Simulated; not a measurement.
# 5-layer 1T-PtS2 (AA) in a perpendicular field

Aim: how the 5-layer 1T-PtS2 (AA) screens a field along its normal, and what the field does to its bands. A positive field points along +c.

Program: an electronic-structure code. Level of theory: plane-wave DFT, PBE-D3(BJ), built-in PAW. Results are calculated unless marked as measured.

### Step 1. The structure

The cell holds 15 atoms: 10 S and 5 Pt. Its edges and angles: a = 3.570 Å, b = 3.570 Å, c = 75.170 Å, α = 90.0°, β = 90.0°, γ = 120.0°. Regions: layer 1: 1T-PtS2, 3 atoms (2 S and 1 Pt); layer 2: 1T-PtS2, 3 atoms (2 S and 1 Pt); layer 3: 1T-PtS2, 3 atoms (2 S and 1 Pt); layer 4: 1T-PtS2, 3 atoms (2 S and 1 Pt); layer 5: 1T-PtS2, 3 atoms (2 S and 1 Pt). Vacuum lies along c.

### Step 2. Relaxing the slab

The starting cell is a guess, so the in-plane lattice and the atoms are relaxed first, with the slab cut off from its images along the normal.

File input.yaml:

```yaml
crystal:
  lattice:
    - [3.57, 0.0, 0.0]
    - [-1.785, 3.0917106915, 0.0]
    - [0.0, 0.0, 75.1704319631]
  atoms:
    - { symbol: S, position: [0.6666666667, 0.3333333333, 0.353197385] }
    - { symbol: Pt, position: [0.0, 0.0, 0.3665941844] }
    - { symbol: S, position: [0.3333333333, 0.6666666667, 0.3799909838] }
    - { symbol: S, position: [0.6666666667, 0.3333333333, 0.4199002928] }
    - { symbol: Pt, position: [0.0, 0.0, 0.4332970922] }
    - { symbol: S, position: [0.3333333333, 0.6666666667, 0.4466938916] }
    - { symbol: S, position: [0.6666666667, 0.3333333333, 0.4866032006] }
    - { symbol: Pt, position: [0.0, 0.0, 0.5] }
    - { symbol: S, position: [0.3333333333, 0.6666666667, 0.5133967994] }
    - { symbol: S, position: [0.6666666667, 0.3333333333, 0.5533061084] }
    - { symbol: Pt, position: [0.0, 0.0, 0.5667029078] }
    - { symbol: S, position: [0.3333333333, 0.6666666667, 0.5800997072] }
    - { symbol: S, position: [0.6666666667, 0.3333333333, 0.6200090162] }
    - { symbol: Pt, position: [0.0, 0.0, 0.6334058156] }
    - { symbol: S, position: [0.3333333333, 0.6666666667, 0.646802615] }
  periodic: [true, true, false]
kpoints:
  mp_grid: { grid: [12, 12, 1] }
hamiltonian:
  xc: pbe
  dispersion: d3bj
scf:
  occupations: { method: fermi_dirac, width: 0.05 }
  convergence: { dr2_threshold: 1.0e-09 }
relax:
  f_tol: 0.004
  max_steps: 90
  cell: {}
output:
  write_potential: true
  write_density: true
  volumetric_format: npy
```

Run with:

```
> dft run input.yaml --threads 4 --pin off --max-ram 12288MiB --backend cpu --events-out ev --progress --plain --runs-dir out
```

Numbers of over 12 decimals in the logs are rounded to 6 here.

What it wrote:

```text
Warning: relax.cell: scf.convergence.dr2_threshold = 1e-9 eV is looser than the 1.4584167375e-10 eV advised for a relaxation that steers and ends on the stress (1e-10 eV for each atom of the cell: 15, times the square of relax.cell.stress_2d_tol = 0.05 N/m over 32.1 Å (the atoms' height at the walk's start and 5 Å past either face), 1.559e-2 GPa, over a crystal's default 0.05). What an SCF threshold leaves in a stress goes as its square root, and in the free energy as the threshold itself, and one threshold admits the most on a small cell: [figures from the program's tests cut] Set scf.convergence.dr2_threshold to 1.4584167375e-10 eV or tighter. [rest of the remark cut]
Engine: dft, x86_64-unknown-linux-gnu
Pseudopotentials: kind: paw
Pseudopotential: S, paw, valence charge 6, recommended cutoff 420 eV (normal), S.paw
Pseudopotential: Pt, paw, valence charge 18, recommended cutoff 420 eV (normal), Pt.paw
Functional definition: PBE
  parameter kappa = 0.804
  parameter beta = 0.066725
  exchange = pbe_x(kappa = kappa, mu = beta*pi^2/3)
  correlation = pbe_c(beta = beta)
Crystal: 15 atoms, lattice volume = 829.687 Å³
Basis set: ecut = 420 eV, 15977 PW (Γ), exchange–correlation on 48×48×1024 points (8 copies of the dense FFT grid, shifted against one another)
Bands: 90, of which v1, the nominal top of the filled ones, is band 75 counted from 1 (74 counted from 0)
Symmetry: 12 space group operations
Space group: P-3m1 (ITA 164), of the structure as read, at distance tolerance 9.4e-5 Å
k-points: 19 of 144
Non-local potential: S, projectors of the file, l = 0: 2, l = 1: 2, l = 2: 2
Non-local potential: Pt, projectors of the file, l = 0: 3, l = 1: 2, l = 2: 2, l = 3: 1
PAW form: soft (Blöchl's): semilocal exchange-correlation on the pseudo side does not see the compensation charge
PAW one-centre angular grid: S, 110 points (default); XC on 64 Gauss nodes
PAW one-centre angular grid: Pt, 590 points (default); XC on 64 Gauss nodes
Initial density: superposition of atomic densities (neutral atoms: chi_scale 0, normalization atom), corrected by the library's trained network
Initial wavefunctions: pseudopotential atomic-orbital guess
Functional: x = pbe(κ = 0.804, μ = 0.219515), c = pbe(β = 0.066725)
SCF iter   1: F=—  HF=-71643.607607 eV  |F-HF|=—  |Δ(HF+E_count)|=         —  Δρ=2.55e-3  dr2=9.89e-2  ethr=1.77e-3  ⟨swp⟩=16.1  Hψ=12793  notcnv=0  defer=11
preconditioner: auto → Resta (q_TF=auto, 2.052 Å⁻¹)  ε∞=3.1  [insulator: Δε(μ)=1.034 eV  Ē_g=9.372 eV  σ=0.050 eV  W_gap=1.00  n_scr=90 (ndim 8)  ℏωp=13.5 eV  f_vac=0.662  D(μ)=0.00/eV (n_scr^D=0)  ε∞_Penn≈3.1  vacuum switching on, ρ_ref=6.4e-3 e/Å³]
SCF iter   2: F=—  HF=-71643.588411 eV  |F-HF|=—  |Δ(HF+E_count)|=   1.92e-2  Δρ=1.30e-3  dr2=1.40e-2  ethr=6.59e-5  ⟨swp⟩=3.7  Hψ=4436  notcnv=0  defer=96
SCF iter   3: F=—  HF=-71643.588648 eV  |F-HF|=—  |Δ(HF+E_count)|=   2.37e-4  Δρ=5.91e-4  dr2=5.48e-3  ethr=9.32e-6  ⟨swp⟩=3.2  Hψ=3796  notcnv=0  defer=96
SCF iter   4: F=—  HF=-71643.588351 eV  |F-HF|=—  |Δ(HF+E_count)|=   2.97e-4  Δρ=2.19e-4  dr2=4.58e-4  ethr=3.65e-6  ⟨swp⟩=2.4  Hψ=2742  notcnv=0  defer=96
SCF iter   5: F=—  HF=-71643.588493 eV  |F-HF|=—  |Δ(HF+E_count)|=   1.42e-4  Δρ=1.16e-4  dr2=4.41e-4  ethr=3.05e-7  ⟨swp⟩=3.9  Hψ=3977  notcnv=0  defer=96
SCF iter   6: F=—  HF=-71643.588463 eV  |F-HF|=—  |Δ(HF+E_count)|=   2.95e-5  Δρ=2.81e-5  dr2=9.81e-6  ethr=2.94e-7  ⟨swp⟩=2.3  Hψ=2228  notcnv=0  defer=96
SCF iter   7: F=—  HF=-71643.589100 eV  |F-HF|=—  |Δ(HF+E_count)|=   6.37e-4  Δρ=2.08e-5  dr2=1.36e-5  ethr=6.54e-9  ⟨swp⟩=3.8  Hψ=4521  notcnv=0  defer=96
SCF iter   8: F=—  HF=-71643.589099 eV  |F-HF|=—  |Δ(HF+E_count)|=   7.44e-7  Δρ=9.98e-6  dr2=2.49e-6  ethr=6.54e-9  ⟨swp⟩=2.3  Hψ=2367  notcnv=0  defer=96
SCF iter   9: F=—  HF=-71643.589099 eV  |F-HF|=—  |Δ(HF+E_count)|=   2.53e-7  Δρ=2.49e-6  dr2=6.76e-8  ethr=1.66e-9  ⟨swp⟩=3.6  Hψ=3555  notcnv=0  defer=96
SCF iter  10: F=—  HF=-71643.589099 eV  |F-HF|=—  |Δ(HF+E_count)|=   1.24e-8  Δρ=6.72e-7  dr2=4.79e-9  ethr=4.51e-11  ⟨swp⟩=3.5  Hψ=3995  notcnv=0  defer=96
SCF iter  11: F=—  HF=-71643.589099 eV  |F-HF|=—  |Δ(HF+E_count)|=   1.96e-9  Δρ=4.45e-7  dr2=2.40e-9  ethr=1.00e-12  ⟨swp⟩=12.8  Hψ=15162  notcnv=0
SCF iter  12: F=-71643.589099 eV  HF=-71643.589099 eV  |F-HF|=1.51e-9  |Δ(HF+E_count)|=   1.25e-9  Δρ=9.38e-8  dr2=6.70e-11  ethr=1.00e-12  ⟨swp⟩=8.1  Hψ=12109  notcnv=0
SCF 1 converged in 12 iterations: F = -71643.589099 eV  dr2 = 6.70e-11
  greatest PAW one-centre occupation: 1.000 electrons in one spin orbital (limit 2), on the Pt atom at site 7 (counted from 0), in its partial waves of l = 0
relax step   1: F+E_penalty+E_count = -71643.58909905 eV  Δ(F+E_penalty+E_count) = +0.000e0 eV  max|allowed force component| = 3.088e0 eV/Å  Δτ_max = 0.0000 Å  P = +48.192 N/m  Ω = 829.687 Å³  fix = [c, alpha, beta]  reactions: c +0.000 N/m  (12 SCF iters, accepted)
Crystal: 15 atoms, lattice volume = 837.218 Å³
Basis set: ecut = 420 eV, 16085 PW (Γ), exchange–correlation on 48×48×1024 points (8 copies of the dense FFT grid, shifted against one another)
Initial density: handed on by an earlier stage of this run
Initial wavefunctions: those handed on with the density
iter 1 solved again at ethr=2.50e-4 eV; its pass at ethr=3.10e-3 eV (dr2=3.76e-1 eV) is discarded
SCF iter   1: F=—  HF=-71646.818476 eV  |F-HF|=—  |Δ(HF+E_count)|=         —  Δρ=9.16e-3  dr2=4.13e-1  ethr=2.50e-4  ⟨swp⟩=3.5  Hψ=11233  notcnv=0
preconditioner: auto → Resta (q_TF=auto, 2.048 Å⁻¹)  ε∞=3.4  [insulator: Δε(μ)=0.672 eV  Ē_g=8.617 eV  σ=0.050 eV  W_gap=1.00  n_scr=90 (ndim 8)  ℏωp=13.5 eV  f_vac=0.658  D(μ)=0.01/eV (n_scr^D=0)  ε∞_Penn≈3.4  vacuum switching on, ρ_ref=5.4e-3 e/Å³]
SCF iter   2: F=—  HF=-71646.750737 eV  |F-HF|=—  |Δ(HF+E_count)|=   6.77e-2  Δρ=5.05e-3  dr2=1.27e-1  ethr=2.50e-4  ⟨swp⟩=2.8  Hψ=2848  notcnv=0
SCF iter   3: F=—  HF=-71646.739655 eV  |F-HF|=—  |Δ(HF+E_count)|=   1.11e-2  Δρ=2.30e-3  dr2=4.34e-2  ethr=8.49e-5  ⟨swp⟩=2.9  Hψ=3474  notcnv=0  defer=30
SCF iter   4: F=—  HF=-71646.739110 eV  |F-HF|=—  |Δ(HF+E_count)|=   5.45e-4  Δρ=8.13e-4  dr2=3.44e-2  ethr=2.90e-5  ⟨swp⟩=2.8  Hψ=2998  notcnv=0  defer=48
SCF iter   5: F=—  HF=-71646.736458 eV  |F-HF|=—  |Δ(HF+E_count)|=   2.65e-3  Δρ=3.73e-4  dr2=8.41e-4  ethr=2.30e-5  ⟨swp⟩=2.3  Hψ=2345  notcnv=0  defer=48
SCF iter   6: F=—  HF=-71646.736917 eV  |F-HF|=—  |Δ(HF+E_count)|=   4.59e-4  Δρ=2.28e-4  dr2=2.65e-3  ethr=5.61e-7  ⟨swp⟩=3.4  Hψ=4128  notcnv=0  defer=50
[...]
relax step   6: F+E_penalty+E_count = -71646.89726001 eV  Δ(F+E_penalty+E_count) = -3.157e-3 eV  max|allowed force component| = 4.063e-2 eV/Å  Δτ_max = 0.1955 Å  P = -0.199 N/m  Ω = 832.330 Å³  energy of the carried Pulay correction = -2.149e-4 eV  fix = [c, alpha, beta]  reactions: c -0.000 N/m  (12 SCF iters, accepted)
[...]
relax step   7: F+E_penalty+E_count = -71646.89860694 eV  Δ(F+E_penalty+E_count) = -1.347e-3 eV  max|allowed force component| = 1.520e-2 eV/Å  Δτ_max = 0.0679 Å  P = -0.046 N/m  Ω = 832.058 Å³  energy of the carried Pulay correction = -1.927e-4 eV  fix = [c, alpha, beta]  reactions: c -0.000 N/m  (12 SCF iters, accepted)
[...]
relax step   8: F+E_penalty+E_count = -71646.89933738 eV  Δ(F+E_penalty+E_count) = -7.304e-4 eV  max|allowed force component| = 4.983e-3 eV/Å  Δτ_max = 0.0272 Å  P = -0.008 N/m  Ω = 831.518 Å³  energy of the carried Pulay correction = -1.489e-4 eV  fix = [c, alpha, beta]  reactions: c -0.000 N/m  (10 SCF iters, accepted)
[...]
relax step   9: F+E_penalty+E_count = -71646.89935144 eV  Δ(F+E_penalty+E_count) = -1.406e-5 eV  max|allowed force component| = 1.809e-3 eV/Å  Δτ_max = 0.0088 Å  P = -0.010 N/m  Ω = 831.615 Å³  energy of the carried Pulay correction = -1.568e-4 eV  fix = [c, alpha, beta]  reactions: c -0.000 N/m  (9 SCF iters, accepted)
Initial wavefunctions: pseudopotential atomic-orbital guess (no wavefunctions were taken with the density)
iter 1 solved again at ethr=7.06e-8 eV; its pass at ethr=3.10e-3 eV (dr2=1.06e-4 eV) is discarded
SCF iter   1: F=—  HF=-71646.898511 eV  |F-HF|=—  |Δ(HF+E_count)|=         —  Δρ=1.58e-5  dr2=5.95e-8  ethr=7.06e-8  ⟨swp⟩=6.3  Hψ=20833  notcnv=0
preconditioner: auto → LDOS  [insulator: Δε(μ)=0.381 eV  Ē_g=8.628 eV  σ=0.050 eV  W_gap=0.90  n_scr=90 (ndim 8)  ℏωp=13.5 eV  f_vac=0.674  D(μ)=0.10/eV (n_scr^D=2)  ε∞_Penn≈3.4  β→1.0]
SCF iter   2: F=—  HF=-71646.899476 eV  |F-HF|=—  |Δ(HF+E_count)|=   9.65e-4  Δρ=1.59e-6  dr2=1.84e-8  ethr=3.97e-11  ⟨swp⟩=5.3  Hψ=6795  notcnv=0  defer=1
SCF iter   3: F=—  HF=-71646.899473 eV  |F-HF|=—  |Δ(HF+E_count)|=   2.87e-6  Δρ=6.97e-7  dr2=1.01e-8  ethr=1.23e-11  ⟨swp⟩=3.2  Hψ=3618  notcnv=0  defer=1
SCF iter   4: F=—  HF=-71646.899475 eV  |F-HF|=—  |Δ(HF+E_count)|=   2.44e-6  Δρ=3.05e-7  dr2=3.64e-9  ethr=6.74e-12  ⟨swp⟩=2.6  Hψ=2814  notcnv=0  defer=1
SCF iter   5: F=-71646.899476 eV  HF=-71646.899475 eV  |F-HF|=2.31e-7  |Δ(HF+E_count)|=   1.99e-7  Δρ=1.07e-7  dr2=2.10e-10  ethr=1.00e-12  ⟨swp⟩=16.5  Hψ=16203  notcnv=0
SCF 10 converged in 5 iterations: F = -71646.899476 eV  dr2 = 2.10e-10
relax step  10: F+E_penalty+E_count = -71646.89947568 eV  Δ(F+E_penalty+E_count) = -1.242e-4 eV  max|allowed force component| = 1.802e-3 eV/Å  Δτ_max = 0.0000 Å  P = -0.029 N/m  Ω = 831.615 Å³  fix = [c, alpha, beta]  reactions: c -0.000 N/m  stress off target by 2.94e-2 N/m on what of the cell is left free  SCF on the basis re-selected at this cell (its energy is not comparable with the rows above)  (5 SCF iters)
basis re-selected at this cell: Δ(F+E_penalty+E_count) = -1.242e-4 eV, ΔP = -0.020 N/m vs the last step (what re-selecting the basis moved, of the pressure what is left beyond the Pulay correction that the steps carried, after the strain that the cell walked since its last selection, with what the two solves' SCF thresholds leave and, on support functions, any second-order correction that the steps lacked; it is no m [...]
WARN: The output density's exchange-correlation potential varies sharply where the density is thin. Do not read a vacuum level from v_tot or v_xc, or from such a field of the output density. On a cell that repeats whose density bears no net charge and no dipole along the vacuum's axis use v_es (v_loc + v_h of the components); under efield.dipole_correction with no amplitude use v_es + v_field, which holds any externa [...]
SCF converged after 5 iterations
Free energy (F): -71646.899476 eV
Harris-Foulkes:  -71646.899475 eV  (|F-HF|=2.31e-7)
Internal energy: -71646.897924 eV  (E = F + TS)
E sigma→0 (E₀):  -71646.898700 eV
Entropy (-TS):   -0.001551 eV (-0.103 meV/atom)
Fermi energy:    -5.102720 eV
--- Per-component energies (eV) ---
  E_band       = -4058.611188
  E_kinetic    = 4253.608778
  E_local      = -2049871.629105  (includes V_loc(G=0)·N_el)
  E_nonlocal   = 1276.794698
  E_hartree    = 1022081.029455
  E_xc         = -2281.350160
  E_vxc        = -2390.845624  (∫ρ·V_xc dr)
  E_paw        = -53269.497513  (= ΣΔE_a)
  E_vpaw       = -1488.603616  (= ΣTr[D̂ρ^β])
  E_aug_tail   = 0.000956  (compensation charges beyond the density's cutoff)
  E_ewald      = 1006170.324203
  E_disp       = -6.179235  (pairwise vdW)
  E_smearing   = -0.001551  (= −TS)
  E_closure    = -0.000000  (closes the sum)
  Σ components = -71646.899476   (vs F -71646.899476, Δ=0.00e0)
--- Forces (eV/Å), atoms counted from 1 ---
  atom   1  S      0.00000000     0.00000000     0.00093631
  atom   2  Pt    -0.00000000    -0.00000000    -0.00180248
  atom   3  S     -0.00000000    -0.00000000     0.00110656
  atom   4  S      0.00000000     0.00000000    -0.00076206
  atom   5  Pt    -0.00000000    -0.00000000     0.00100125
  atom   6  S     -0.00000000    -0.00000000    -0.00046824
  atom   7  S      0.00000000     0.00000000     0.00009932
  atom   8  Pt    -0.00000000    -0.00000000     0.00000000
  atom   9  S     -0.00000000    -0.00000000    -0.00009932
  atom  10  S      0.00000000     0.00000000     0.00046824
  atom  11  Pt    -0.00000000     0.00000000    -0.00100125
  atom  12  S     -0.00000000    -0.00000000     0.00076206
  atom  13  S      0.00000000     0.00000000    -0.00110656
  atom  14  Pt     0.00000000     0.00000000     0.00180248
  atom  15  S     -0.00000000    -0.00000000    -0.00093631
  max |Σ_I F_I| component: 4.19e-17 eV/Å
--- 2D stress c σ (N/m, compression-positive) ---
       -0.029446      -0.000000      -0.000000
       -0.000000      -0.029446       0.000000
       -0.000000       0.000000      -0.000000
  P = ½ c Tr σ = -0.0294 N/m
--- Band table (eV; the first three rows and the last of 19) ---
  k-point 0: bands = [... 71 lower, -6.4655, -6.1053, -5.6313, -5.2129, -3.7956, -3.7956, -3.5615, -3.5615, ... 11 higher]
  k-point 1: bands = [... 71 lower, -5.9193, -5.7148, -5.5067, -5.3230, -4.0219, -3.9457, -3.8780, -3.6887, ... 11 higher]
  k-point 2: bands = [... 71 lower, -6.1632, -5.8374, -5.6026, -5.3910, -4.3065, -4.2049, -4.2032, -4.0999, ... 11 higher]
  k-point 18: bands = [... 71 lower, -7.0943, -7.0943, -6.9630, -6.9630, -4.8041, -4.8041, -4.4954, -4.4954, ... 11 higher]
  the weakly bound empty levels are not read free of the cell's end (no_gap_told)
--- Relaxed structure (9 steps of the walk, 9 accepted, 1 SCFs on fresh bases) ---
  F+E_penalty+E_count = -71646.89947568 eV   max|allowed force component| = 1.802e-3 eV/Å   (the final SCF, on the basis selected at the relaxed cell)
  cell:  # Å, volume = 831.6148 Å³
    - [3.574146, 0.0, 0]
    - [-1.787073, 3.095301, 0]
    - [0, 0, 75.1704319631]
  atoms:
    - { symbol: S, position: [0.666667, 0.333333, 0.358763] }
    - { symbol: Pt, position: [0, 0, 0.375180] }
    - { symbol: S, position: [0.333333, 0.666667, 0.391166] }
    - { symbol: S, position: [0.666667, 0.333333, 0.421583] }
    - { symbol: Pt, position: [0, 0, 0.437704] }
    - { symbol: S, position: [0.333333, 0.666667, 0.453813] }
    - { symbol: S, position: [0.666667, 0.333333, 0.483884] }
    - { symbol: Pt, position: [0, 0, 0.500000] }
    - { symbol: S, position: [0.333333, 0.666667, 0.516116] }
    - { symbol: S, position: [0.666667, 0.333333, 0.546187] }
    - { symbol: Pt, position: [0, 0, 0.562296] }
    - { symbol: S, position: [0.333333, 0.666667, 0.578417] }
    - { symbol: S, position: [0.666667, 0.333333, 0.608834] }
    - { symbol: Pt, position: [0, 0, 0.624820] }
    - { symbol: S, position: [0.333333, 0.666667, 0.641237] }
```

Elapsed: 5.6 min, on 4 threads of Intel Xeon Platinum 8175M at 2.50GHz (Skylake/Cascade Lake), shared host; peak memory 2.5 GiB; 22 min of CPU time.

Step by step:

```csv
step,energy less that of the first step (eV),largest force component (eV/Å),volume (Å³)
1,0.0000,3.0884,829.69
2,-3.1483,0.4187,837.22
3,-3.2578,0.1225,818.76
4,-3.2857,0.0555,824.68
5,-3.3050,0.0147,829.42
6,-3.3082,0.0406,832.33
7,-3.3095,0.0152,832.06
8,-3.3102,0.0050,831.52
9,-3.3103,0.0018,831.61
10*,-3.3104,0.0018,831.61
```

Relaxation steps marked * repeat the geometry before them on a plane-wave basis chosen anew for their cell, so energy and pressure can jump there.

The run keeps the 12 symmetry operations that it works with, so distortions that break them were not tested.

```csv
cell as run,before,after,change
a (Å),3.570,3.574,+0.1 %
b (Å),3.570,3.574,+0.1 %
```

The atoms that moved most (Å, along periodic axes as changes of fractional coordinates times the final cell, across vacuum about the mean position):

```csv
atom,dx,dy,dz,length
S13,0.000,0.000,-0.840,0.840
S3,0.000,0.000,0.840,0.840
Pt14,0.000,0.000,-0.645,0.645
Pt2,0.000,0.000,0.645,0.645
S6,0.000,0.000,0.535,0.535
S10,0.000,0.000,-0.535,0.535
S15,0.000,0.000,-0.418,0.418
S1,0.000,0.000,0.418,0.418
```

Numbers from this step:

* energy at zero smearing: -71646.8987 eV

The lattice constant a goes from 3.570 to 3.574 Å.

(Continued in part 2 of 3.)

[Logs are printed without paths, hosts, clocks, repeated set-up lines and the standing remarks that a program may print on its own settings, such as how far it seeks lower states.]

[Hosts, paths, dates, database ids (printed as entryN), source tags and the programs' standing remarks are cut or masked in the printed files.]

[Maps of the electrostatic potential energy from the program leave out the sawtooth potential of an applied field or a dipole correction, so their vacuum need not be flat; planar profiles and work functions include it.]
